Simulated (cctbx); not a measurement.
# AlSnGe: precision against data quality

Space group Fddd (no. 70, origin choice 1), a = 5.2680 Å, b = 9.0310 Å, c = 18.3020 Å, α = 90.00°, β = 90.00°, γ = 90.00°.

```
atom  mult.    x       y       z  Ueq (Å²)
 Sn1     16  1/2       0  0.4145    0.0119
 Ge1     16  1/2  0.8366       0    0.0129
 Al1     16  1/2       0  0.1272    0.0228
```

This is a model crystal, built by substitution and not relaxed, with assumed displacement parameters.

Five simulated data sets (cctbx; Mo Kα, λ = 0.71073 Å; 4 % proportional error) differ in resolution or exposure (noise floor 8 counts in the first three, 8 in the last two). Each is refined with the right model, isotropic at 1.1 Å and anisotropic otherwise. How do the figures of merit and the uncertainties move?

| d min (Å) | top counts | ⟨I/σ⟩ (unmerged, absences included) | unique | param. (scale apart) | Rint | R1 | GooF | largest s.u. xyz (fractional) | s.u. U of Al1 (Å²) | largest error (Å) |
| --- | --- | --- | --- | --- | --- | --- | --- | --- | --- | --- |
| 1.1 | 20000 | 3.5 | 91 | 6 | 0.031 | 0.0079 | 0.84 | 0.00009 | 0.0004 | 0.0033 |
| 0.84 | 20000 | 3.2 | 199 | 15 | 0.032 | 0.0096 | 0.95 | 0.00007 | 0.0006 | 0.0022 |
| 0.6 | 20000 | 2.6 | 531 | 15 | 0.037 | 0.0100 | 0.92 | 0.00005 | 0.0003 | 0.0003 |
| 0.75 | 300 | 0.4 | 271 | 15 | 0.253 | 0.0497 | 0.95 | 0.00059 | 0.0055 | 0.0020 |
| 0.75 | 3000 | 1.7 | 271 | 15 | 0.056 | 0.0177 | 0.95 | 0.00014 | 0.0012 | 0.0005 |

The number of reflections grows roughly as 1/d³: 91, 199 and 531 here. R1 follows the noise rather than the truth: at 300 counts it is 0.0497, at 3000 counts 0.0177, while GooF is 0.95 and 0.95: the weights 1/σ² carry the noise. The s.u. of U (U11 where anisotropic) for Al1 goes 0.0004, 0.0006, 0.0003 Å² with resolution and 0.0055, 0.0012 Å² with exposure.

Hardware for the 0.6 Å refinement: 0.46 s on 1 thread of Arm Neoverse V2 (shared host), peak memory 0.09 GiB.

[Logs are printed without paths, hosts, clocks, repeated set-up lines and the standing remarks that a program may print on its own settings, such as how far it seeks lower states.]
